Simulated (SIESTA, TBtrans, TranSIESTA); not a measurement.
# Transport through Ir(111) with the stacking steps -, part 3 of 4

Aim: how much does the transmission of Ir(111) with the stacking steps - hang on the level of theory, and what does each level cost? The current runs along the third cell vector; the first and last atoms are layers of the leads.

SIESTA 5.4.2, TranSIESTA 5.4.2 and TBtrans 5.4.2; PBE, numerical atomic orbitals (DZP), PseudoDojo norm-conserving files converted to PSML; other levels are named step by step (the session's first sound run).

So far, transmission at the Fermi level: step 4 (T(E) at 0 V, case PBE, DZP) 1.37; step 6 (case basis SZ) 1.54; step 8 (case periodic cell) 1.37.

## Step 9: Self-consistent junction, 0 V, case functional LDA

This step: LDA, numerical atomic orbitals (DZP), PseudoDojo norm-conserving files converted to PSML; open system by non-equilibrium Green functions (TranSIESTA 5.4.2).

Changed here: functional LDA. The functional moves the levels of the channel against the Fermi level. The electrode was run again at this level first.

File DEV.fdf:

```
SystemLabel DEV
NumberOfAtoms 14
NumberOfSpecies 1
%block ChemicalSpeciesLabel
  1 77 Ir
%endblock ChemicalSpeciesLabel
LatticeConstant 1.0 Ang
%block LatticeVectors
  2.736503 0.000000 0.000000
  1.368252 2.369881 0.000000
  0.000000 0.000000 31.280838
%endblock LatticeVectors
AtomicCoordinatesFormat Ang
%block AtomicCoordinatesAndAtomicSpecies
  0.000000 0.000000 1.117173 1
  1.368252 0.789960 3.351518 1
  2.736503 1.579921 5.585864 1
  0.000000 0.000000 7.820209 1
  1.368252 0.789960 10.054555 1
  2.736503 1.579921 12.288900 1
  1.368252 0.789960 14.523246 1
  2.736503 1.579921 16.757592 1
  0.000000 0.000000 18.991937 1
  1.368252 0.789960 21.226283 1
  2.736503 1.579921 23.460628 1
  0.000000 0.000000 25.694974 1
  1.368252 0.789960 27.929319 1
  2.736503 1.579921 30.163665 1
%endblock AtomicCoordinatesAndAtomicSpecies
XC.Functional LDA
XC.Authors PW92
PAO.BasisSize DZP
PAO.EnergyShift 0.01 Ry
PAO.SplitNorm 0.15
Mesh.Cutoff 300 Ry
ElectronicTemperature 300 K
Spin non-polarized
MaxSCFIterations 200
SCF.MustConverge true
SCF.DM.Tolerance 0.002
SCF.H.Tolerance 0.03 eV
TS.SCF.DM.Tolerance 0.0001
TS.SCF.H.Tolerance 2.205e-04 Ry
SCF.Mixer.Method Pulay
SCF.Mixer.Weight 0.05
SCF.Mixer.History 10
WriteMullikenPop 1
%block kgrid.MonkhorstPack
  10 0 0 0.0
  0 10 0 0.0
  0 0 2 0.0
%endblock kgrid.MonkhorstPack
%block TS.Elecs
  Left
  Right
%endblock TS.Elecs
%block TS.Elec.Left
  HS ELEC.TSHS
  DM-init bulk
  chemical-potential Left
  semi-inf-direction -A3
  electrode-position 1
  bulk true
  Eta 0.0001 eV
  Out-of-core true
  tbt.Out-of-core false
%endblock TS.Elec.Left
%block TS.Elec.Right
  HS ELEC.TSHS
  DM-init bulk
  chemical-potential Right
  semi-inf-direction +A3
  electrode-position end -1
  bulk true
  Eta 0.0001 eV
  Out-of-core true
  tbt.Out-of-core false
%endblock TS.Elec.Right
%block TS.ChemPots
  Left
  Right
%endblock TS.ChemPots
%block TS.ChemPot.Left
  mu V/2
  contour.eq
    begin
      C-Left
      T-Left
    end
%endblock TS.ChemPot.Left
%block TS.Contour.C-Left
  part circle
  from -120.0 eV + V/2 to -10 kT + V/2
  points 40
  method g-legendre
%endblock TS.Contour.C-Left
%block TS.Contour.T-Left
  part tail
  from prev to inf
  points 10
  method g-fermi
%endblock TS.Contour.T-Left
%block TS.ChemPot.Right
  mu -V/2
  contour.eq
    begin
      C-Right
      T-Right
    end
%endblock TS.ChemPot.Right
%block TS.Contour.C-Right
  part circle
  from -120.0 eV - V/2 to -10 kT - V/2
  points 40
  method g-legendre
%endblock TS.Contour.C-Right
%block TS.Contour.T-Right
  part tail
  from prev to inf
  points 10
  method g-fermi
%endblock TS.Contour.T-Right
TS.Elecs.Neglect.Principal true
TS.Contours.Eq.Pole 2.5 eV
%block TS.Contours.nEq
  neq
%endblock TS.Contours.nEq
%block TS.Contour.nEq.neq
  part line
  from -|V|/2 - 5 kT to |V|/2 + 5 kT
  delta 0.02 eV
  method mid-rule
%endblock TS.Contour.nEq.neq
Diag.ParallelOverK true
SaveElectrostaticPotential true
DM.UseSaveDM true
SolutionMethod transiesta
TS.Voltage 0 eV
TS.SCF.dQ.Converge false
TS.Contours.nEq.Eta 0.005 eV
```

The run is started by

```
> OMP_NUM_THREADS=1 mpirun -n 4 siesta DEV.fdf > lda.scf0.out
```

Output:

```text
[...]
initatomlists: Number of atoms, orbitals, and projectors:     14   266   448
siesta: k-grid: Number of k-points = 116
ts: Voltage                                         =    0.0000 Volts
Attempting to read DM, EDM from TSDE file... Failed...
Attempting to read DM from file... Failed...
InitMesh: MESH = 30 x 30 x 360 = 324000
[...]
iscf     Eharris(eV)        E_KS(eV)     FreeEng(eV)     dDmax    Ef(eV) dHmax(eV)
[...]
ts-scf:   10   -49963.111017   -49963.110143   -49963.110143  0.000159 -2.565116  0.024818
[...]
ts-scf:   12   -49963.123619   -49963.123743   -49963.123743  0.000121 -2.565116  0.002874
ts-q:   135.425    50.425     0.575    50.425     0.576  0.876E-03
ts-scf:   13   -49963.124503   -49963.124147   -49963.124147  0.000011 -2.565116  0.002939
[...]
SCF Convergence by DM+H criterion
max |DM_out - DM_in|         :     0.0000108712
max |H_out - H_in|      (eV) :     0.0029393408
     Q(TS) - Q(dev)          :     0.0008756615
SCF cycle converged after 13 iterations
Total charge                  [Q]  :    238.00088
Excess charge                [dQ]  :  8.75661E-04
siesta:         Total =  -43778.515795
siesta:         Fermi =      -2.565116
Job completed
```

The job ended after 96 s (4 MPI ranks of Arm Neoverse V2, shared host; peak memory 0.93 GiB).

The open region is not held to a fixed charge; it ends 8.8e-4 electron over neutrality, which is small.

## Step 10: T(E) at 0 V, case functional LDA

This step: LDA, numerical atomic orbitals (DZP), PseudoDojo norm-conserving files converted to PSML; open system by non-equilibrium Green functions (TBtrans 5.4.2).

File TBT.fdf:

```
TS.Voltage 0 eV
%block TBT.k
  18 0 0 0.0
  0 18 0 0.0
  0 0 1 0.0
%endblock TBT.k
%block TBT.Contour.line
  from -1.02 eV to 1.02 eV
  delta 0.04 eV
  method mid-rule
%endblock TBT.Contour.line
TBT.T.Bulk true
TBT.DOS.Gf true
TBT.T.Eig 0
TBT.Elecs.Eta 0.0001 eV
%include DEV.fdf
```

The run is started by

```
> OMP_NUM_THREADS=1 mpirun -n 4 tbtrans TBT.fdf > lda.tbt0.out
```

Output:

```text
[set-up: chosen lines alone; mixer, timer, moment and ruler lines and repeats of a warning are left out throughout]
                           *  WELCOME TO TBtrans  *
reinit: Reading from file TBT.fdf
reinit: System Label: DEV
tbt: Number of transport k-points = 164
tbt: Electronic temperature (reference)             =  300.0000 K
tbt: No applied bias
tbt:           >> Electrodes <<
tbt: >> Left
tbt:   Chemical shift                               =    0.000000 eV
tbt:   Electronic temperature                       =  300.000000 K
[...]
tbt:   Electronic temperature                       =  300.000000 K
tbt:   Electrode self-energy imaginary Eta          =  0.1000E-03 eV
ts:              >> TBtrans contour <<
 Left principal cell is perfect!
 Right principal cell is perfect!
Region (8): [A]-device
  [ 4 -- 11 ]
  [ 1 -- 3 ]
  [ 4 -- 5 ]
  [ 12 -- 14 ]
  [ 10 -- 11 ]
Region (5): [TRI] device region
tbt: [memory] sum of electrode and sparse: 7.842 MB
tbt: Estimated file size of DEV.TBT.nc: 8.592 MB
[...]
Currents (ensure entire Fermi function window):
Left -> Right, V [V] / I [A]:  0.00000     V /  0.00000     A
Left -> Right, V [V] / P [W]:  0.00000     V /  0.00000     W
```

The job ended after 48 s (4 MPI ranks; peak memory 0.21 GiB).

One spin. The transmission by energy, zero at the Fermi level:

| energy (eV) | transmission |
| --- | --- |
| -1.000 | 0.992 |
| -0.920 | 1.06 |
| -0.880 | 1.08 |
| -0.800 | 1.07 |
| -0.720 | 1.15 |
| -0.640 | 1.20 |
| -0.600 | 1.16 |
| -0.560 | 1.20 |
| -0.520 | 1.14 |
| -0.440 | 1.15 |
| -0.360 | 1.15 |
| -0.320 | 1.13 |
| -0.240 | 1.14 |
| -0.160 | 1.14 |
| -0.120 | 1.20 |
| -0.040 | 1.32 |
| 0.000 | 1.37 |
| 0.040 | 1.39 |
| 0.120 | 1.41 |
| 0.160 | 1.47 |
| 0.240 | 1.43 |
| 0.320 | 1.46 |
| 0.360 | 1.52 |
| 0.440 | 1.61 |
| 0.520 | 1.49 |
| 0.600 | 1.36 |
| 0.640 | 1.48 |
| 0.720 | 1.40 |
| 0.800 | 1.22 |
| 0.880 | 1.05 |
| 0.920 | 0.927 |
| 1.000 | 0.809 |

The conductance is 1.36 G0, within 0.5 % of that of the case PBE, DZP. Per area that is a resistance of 6.2e-4 Ω µm², or 0.111 fΩ m² once the contact resistance of the lead's 1.655 channels (thermal mean) is taken off.

## Step 11: Self-consistent junction, 0 V, case basis SZP

This step: PBE, numerical atomic orbitals (SZP), PseudoDojo norm-conserving files converted to PSML; open system by non-equilibrium Green functions (TranSIESTA 5.4.2).

Changed here: basis SZP. A smaller basis is cheaper as a rule and a larger one more complete; the conductance shows what that is worth. The electrode was run again at this level first.

DEV.fdf: that of step 9 with these lines changed.

```diff
@@ -29,5 +29,5 @@
 %endblock AtomicCoordinatesAndAtomicSpecies
-XC.Functional LDA
-XC.Authors PW92
-PAO.BasisSize DZP
+XC.Functional GGA
+XC.Authors PBE
+PAO.BasisSize SZP
 PAO.EnergyShift 0.01 Ry
```

The run is started by

```
> OMP_NUM_THREADS=1 mpirun -n 4 siesta DEV.fdf > szp.scf0.out
```

Output:

```text
[...]
initatomlists: Number of atoms, orbitals, and projectors:     14   182   448
siesta: k-grid: Number of k-points = 116
ts: Voltage                                         =    0.0000 Volts
Attempting to read DM, EDM from TSDE file... Failed...
Attempting to read DM from file... Failed...
InitMesh: MESH = 30 x 30 x 360 = 324000
[...]
iscf     Eharris(eV)        E_KS(eV)     FreeEng(eV)     dDmax    Ef(eV) dHmax(eV)
[...]
ts-scf:   11   -50073.445772   -50073.463213   -50073.463213  0.000405 -2.054100  0.358188
[...]
ts-scf:   13   -50073.465338   -50073.469646   -50073.469646  0.000138 -2.054100  0.001620
ts-q:   135.255    50.255     0.745    50.255     0.745  0.527E-03
ts-scf:   14   -50073.471005   -50073.470304   -50073.470304  0.000009 -2.054100  0.000629
[...]
SCF Convergence by DM+H criterion
max |DM_out - DM_in|         :     0.0000088517
max |H_out - H_in|      (eV) :     0.0006294457
     Q(TS) - Q(dev)          :     0.0005266865
SCF cycle converged after 14 iterations
Total charge                  [Q]  :    238.00053
Excess charge                [dQ]  :  5.26686E-04
siesta:         Total =  -43841.767002
siesta:         Fermi =      -2.054100
Job completed
```

Run time: 44 s. Hardware: 4 MPI ranks; peak memory 0.81 GiB.

The open region is not held to a fixed charge; it ends 5.3e-4 electron over neutrality, which is small.

## Step 12: Transmission at zero bias, case basis SZP

This step: PBE, numerical atomic orbitals (SZP), PseudoDojo norm-conserving files converted to PSML; open system by non-equilibrium Green functions (TBtrans 5.4.2).

TBT.fdf is that of step 10.

The run is started by

```
> OMP_NUM_THREADS=1 mpirun -n 4 tbtrans TBT.fdf > szp.tbt0.out
```

Output:

```text
[set-up: chosen lines alone; mixer, timer, moment and ruler lines and repeats of a warning are left out throughout]
                           *  WELCOME TO TBtrans  *
reinit: Reading from file TBT.fdf
reinit: System Label: DEV
tbt: Number of transport k-points = 164
tbt: Electronic temperature (reference)             =  300.0000 K
tbt: No applied bias
tbt:           >> Electrodes <<
tbt: >> Left
tbt:   Chemical shift                               =    0.000000 eV
tbt:   Electronic temperature                       =  300.000000 K
[...]
tbt:   Electronic temperature                       =  300.000000 K
tbt:   Electrode self-energy imaginary Eta          =  0.1000E-03 eV
ts:              >> TBtrans contour <<
 Left principal cell is perfect!
 Right principal cell is perfect!
Region (8): [A]-device
  [ 4 -- 11 ]
  [ 1 -- 3 ]
  [ 4 -- 5 ]
  [ 12 -- 14 ]
  [ 10 -- 11 ]
Region (5): [TRI] device region
tbt: [memory] sum of electrode and sparse: 3.746 MB
tbt: Estimated file size of DEV.TBT.nc: 5.912 MB
[...]
Currents (ensure entire Fermi function window):
Left -> Right, V [V] / I [A]:  0.00000     V /  0.00000     A
Left -> Right, V [V] / P [W]:  0.00000     V /  0.00000     W
```

Elapsed: 19 s, on 4 MPI ranks; peak memory 0.21 GiB.

One spin. Transmission against energy, zero at the Fermi level:

| energy (eV) | transmission |
| --- | --- |
| -1.000 | 1.03 |
| -0.920 | 1.06 |
| -0.880 | 1.07 |
| -0.800 | 1.06 |
| -0.720 | 1.12 |
| -0.640 | 1.18 |
| -0.600 | 1.15 |
| -0.520 | 1.13 |
| -0.440 | 1.15 |
| -0.360 | 1.13 |
| -0.320 | 1.12 |
| -0.240 | 1.12 |
| -0.160 | 1.12 |
| -0.120 | 1.14 |
| -0.040 | 1.29 |
| 0.000 | 1.35 |
| 0.040 | 1.36 |
| 0.120 | 1.39 |
| 0.160 | 1.43 |
| 0.240 | 1.38 |
| 0.320 | 1.41 |
| 0.360 | 1.44 |
| 0.440 | 1.52 |
| 0.520 | 1.48 |
| 0.600 | 1.34 |
| 0.640 | 1.46 |
| 0.720 | 1.38 |
| 0.800 | 1.22 |
| 0.880 | 1.06 |
| 0.920 | 0.964 |
| 1.000 | 0.816 |

The conductance is 1.33 G0, 1.8 % under that of the case PBE, DZP. By hand: Mott's formula S = −(π²k²T/3e) d ln T/dE has the factor 7.33 µV/K × eV at 300 K; T(−0.05 eV) = 1.284 and T(+0.05 eV) = 1.360 give a slope of 0.576 per eV and S ≈ -4.22 µV/K, against -4.44 from the full integral. Per area that is a resistance of 6.3e-4 Ω µm², or 0.124 fΩ m² once the contact resistance of the lead's 1.653 channels (thermal mean) is taken off.

## Step 13: The ladder of levels

This step: transmission of one junction over levels of basis, functional and code, with cost (SIESTA post-processed).

The levels are set side by side. They share one geometry, unless a row names other leads, so they differ by the settings that each row names.

Times from shared hosts. Ladder, by row:

| level | program | T at E_F, sum over listed spins | conductance (G0) | r.m.s. of T(E) from the first row | core-minutes, all zero-bias steps |
| --- | --- | --- | --- | --- | --- |
| PBE, DZP | TBtrans | 1.369 | 1.352 | 0 | 10.86 |
| basis SZ | TBtrans | 1.537 | 1.526 | 0.4909 | 2.45 |
| periodic cell | TBtrans | 1.366 | 1.352 | 0.003172 | 8.62 |
| functional LDA | TBtrans | 1.373 | 1.356 | 0.01516 | 10.28 |
| basis SZP | TBtrans | 1.346 | 1.328 | 0.03113 | 4.56 |

1e-10 stands for smaller values and for energies where a level's lead has no channel. The transmission by energy, zero at the Fermi level:

| energy (eV) | PBE, DZP | basis SZ | periodic cell | functional LDA | basis SZP |
| --- | --- | --- | --- | --- | --- |
| -1.000 | 0.991 | 1.88 | 0.989 | 0.992 | 1.03 |
| -0.920 | 1.05 | 1.89 | 1.05 | 1.06 | 1.06 |
| -0.800 | 1.07 | 1.85 | 1.07 | 1.07 | 1.06 |
| -0.720 | 1.15 | 1.85 | 1.15 | 1.15 | 1.12 |
| -0.600 | 1.17 | 1.67 | 1.17 | 1.16 | 1.15 |
| -0.560 | 1.20 | 1.66 | 1.20 | 1.20 | 1.16 |
| -0.520 | 1.15 | 1.57 | 1.15 | 1.14 | 1.13 |
| -0.400 | 1.19 | 1.42 | 1.18 | 1.19 | 1.17 |
| -0.320 | 1.12 | 1.54 | 1.12 | 1.13 | 1.12 |
| -0.200 | 1.14 | 1.57 | 1.14 | 1.14 | 1.12 |
| -0.120 | 1.17 | 1.58 | 1.17 | 1.20 | 1.14 |
| 0.000 | 1.37 | 1.54 | 1.37 | 1.37 | 1.35 |
| 0.120 | 1.41 | 1.43 | 1.41 | 1.41 | 1.39 |
| 0.200 | 1.42 | 1.41 | 1.42 | 1.43 | 1.40 |
| 0.320 | 1.42 | 1.36 | 1.42 | 1.46 | 1.41 |
| 0.400 | 1.55 | 1.22 | 1.55 | 1.54 | 1.52 |
| 0.440 | 1.61 | 1.18 | 1.61 | 1.61 | 1.52 |
| 0.480 | 1.58 | 1.04 | 1.59 | 1.58 | 1.52 |
| 0.600 | 1.35 | 0.900 | 1.35 | 1.36 | 1.34 |
| 0.640 | 1.48 | 0.824 | 1.48 | 1.48 | 1.46 |
| 0.720 | 1.34 | 0.715 | 1.35 | 1.40 | 1.38 |
| 0.800 | 1.19 | 0.664 | 1.20 | 1.22 | 1.22 |
| 0.880 | 1.05 | 0.616 | 1.05 | 1.05 | 1.06 |
| 1.000 | 0.796 | 0.486 | 0.803 | 0.809 | 0.816 |

## Step 14: The electrode run with other settings

This step: PBE, numerical atomic orbitals (DZP), PseudoDojo norm-conserving files converted to PSML; periodic bulk run (SIESTA 5.4.2).

System of this step: principal layer of the lead. The cell holds 3 atoms: 3 Ir. Its edges and angles: a = 2.737 Å, b = 2.737 Å, c = 6.703 Å, α = 90.0°, β = 90.0°, γ = 60.0°. The structure's axis is c.

File ELEC.fdf:

```
SystemLabel ELEC
NumberOfAtoms 3
NumberOfSpecies 1
%block ChemicalSpeciesLabel
  1 77 Ir
%endblock ChemicalSpeciesLabel
LatticeConstant 1.0 Ang
%block LatticeVectors
  2.736503 0.000000 0.000000
  1.368252 2.369881 0.000000
  0.000000 0.000000 6.703037
%endblock LatticeVectors
AtomicCoordinatesFormat Ang
%block AtomicCoordinatesAndAtomicSpecies
  0.000000 0.000000 1.117173 1
  1.368252 0.789960 3.351518 1
  2.736503 1.579921 5.585864 1
%endblock AtomicCoordinatesAndAtomicSpecies
XC.Functional GGA
XC.Authors PBE
PAO.BasisSize DZP
PAO.EnergyShift 0.01 Ry
PAO.SplitNorm 0.15
Mesh.Cutoff 20 Ry
ElectronicTemperature 300 K
Spin non-polarized
MaxSCFIterations 100
SCF.MustConverge true
SCF.DM.Tolerance 0.0001
SCF.H.Tolerance 0.001 eV
SCF.Mixer.Method Pulay
SCF.Mixer.Weight 0.05
SCF.Mixer.History 10
WriteMullikenPop 1
%block kgrid.MonkhorstPack
  10 0 0 0.0
  0 10 0 0.0
  0 0 14 0.0
%endblock kgrid.MonkhorstPack
Diag.ParallelOverK true
TS.HS.Save true
TS.DE.Save true
```

The run is started by

```
> OMP_NUM_THREADS=1 mpirun -n 4 siesta ELEC.fdf > dzp.v0.lead.out
```

Output:

```text
[set-up: chosen lines alone; mixer, timer, moment and ruler lines and repeats of a warning are left out throughout]
                           *  WELCOME TO SIESTA  *
reinit: Reading from file ELEC.fdf
reinit: System Label: ELEC
Semicore shell(s) with  8 electrons included in the valence for Ir
%block PAO.Basis                 # Define Basis set
# WARNING: This information might be incomplete!
Ir                    5                    # Species label, number of l-shells
 n=5   0   1                         # n, l, Nzeta
   2.552
   1.000
 n=6   0   2                         # n, l, Nzeta
   5.960      4.325
   1.000      1.000
 n=5   1   1                         # n, l, Nzeta
   3.009
   1.000
 n=6   1   1                         # n, l, Nzeta
   5.960
   1.000
 n=5   2   2                         # n, l, Nzeta
   4.830      3.273
   1.000      1.000
%endblock PAO.Basis
siesta: System type = bulk
initatomlists: Number of atoms, orbitals, and projectors:      3    57    96
redata: Spin configuration                          = none
redata: Mesh Cutoff                                 =    20.0000 Ry
redata: Max. number of SCF Iter                     =      100
Total number of electrons:    51.000000
siesta: k-grid: Number of k-points = 760
Attempting to read DM from file... Failed...
InitMesh: MESH = 8 x 8 x 20 = 1280
InitMesh: Mesh cutoff (required, used) =    20.000    24.605 Ry
[...]
iscf     Eharris(eV)        E_KS(eV)     FreeEng(eV)     dDmax    Ef(eV) dHmax(eV)
   scf:    1    -9457.173704    -9396.999393    -9397.005300  2.646515  0.676437 10.816360
   scf:    2    -9399.023778    -9398.045375    -9398.051333  0.077703  0.488499  8.780317
   scf:    3    -9402.559328    -9400.489172    -9400.495625  0.217896 -0.164087  5.585671
   scf:    4    -9403.118146    -9402.246291    -9402.252540  0.379137 -1.357496  0.098179
   scf:    5    -9402.247552    -9402.246952    -9402.253188  0.001723 -1.352301  0.091202
   scf:    6    -9402.252440    -9402.249947    -9402.256007  0.014850 -1.351520  0.063661
   scf:    7    -9402.248526    -9402.249674    -9402.255741  0.004339 -1.343243  0.141558
   scf:    8    -9402.250094    -9402.250110    -9402.256169  0.005682 -1.345734  0.046999
   scf:    9    -9402.250096    -9402.250127    -9402.256188  0.001345 -1.347749  0.032431
   scf:   10    -9402.250068    -9402.250136    -9402.256195  0.001959 -1.349558  0.023281
   scf:   11    -9402.250154    -9402.250153    -9402.256214  0.000615 -1.349730  0.003029
   scf:   12    -9402.250150    -9402.250153    -9402.256214  0.000645 -1.350315  0.004757
   scf:   13    -9402.250154    -9402.250154    -9402.256215  0.000122 -1.350325  0.000378
   scf:   14    -9402.250154    -9402.250154    -9402.256215  0.000031 -1.350363  0.000166
SCF Convergence by DM+H criterion
max |DM_out - DM_in|         :     0.0000311410
max |H_out - H_in|      (eV) :     0.0001661229
SCF cycle converged after 14 iterations
[...]
siesta: E_KS(eV) =            -9402.2502
[...]
Max    8.938084    constrained
[...]
siesta: Final energy (eV):
siesta:  Band Struct. =   -1628.757139
siesta:       Kinetic =    2623.881668
siesta:       Hartree =    1209.246917
siesta:         Edftu =       0.000000
siesta:       Eso     =       0.000000
siesta:    Ext. field =       0.000000
siesta:         Exch. =   -1675.289647
siesta:         Corr. =    -111.689655
siesta:     Bulk bias =       0.000000
siesta:   Exch.-corr. =   -1786.979302
siesta:  Ion-electron =   -5401.243251
siesta:       Ion-ion =   -6047.156186
siesta:       Ekinion =       0.000000
siesta: D3 dispersion =       0.000000
siesta:         Total =   -9402.250154
siesta:         Fermi =      -1.350363
siesta: Atomic forces (eV/Ang):
siesta:      1    0.005178    0.002989   -6.972915
siesta:      2   -0.068157   -0.039402   -0.672108
siesta:      3    0.123827    0.071549    8.938084
siesta: ----------------------------------------
siesta:    Tot    0.060848    0.035135    1.293061
[...]
WARNING: BASIS_ENTHALPY and BASIS_HARRIS_ENTHALPY files are deprecated. They will be removed in future releases.
[...]
Mulliken Atomic Populations:
Atom #   charge [q] valence [e]  Species
     1    -0.178910   17.178910  Ir
     2     0.239894   16.760106  Ir
     3    -0.060984   17.060984  Ir
--------------------
 Total     0.000000
[...]
Job completed
Job completed
```

Run time: 11 s. Hardware: 4 MPI ranks; peak memory 0.6 GiB.

The run finished. A setting was moved off its sound value on purpose, so it serves as a test and not as the result.

The fault put into the input: a real-space mesh far too coarse (mesh = 20).

The mesh can't hold the hard parts of the density, so energies and potentials ripple from atom to atom; 250 to 300 Ry serves these files.

[end of part 3 of 4]

[Logs are printed without paths, hosts, clocks, repeated set-up lines and the standing remarks that a program may print on its own settings, such as how far it seeks lower states.]

[Hosts, paths, dates, database ids (printed as entryN), source tags and the programs' standing remarks are cut or masked in the printed files.]

[The hand estimate by Mott's formula is printed only where it lies within 25 % of the full integral.]
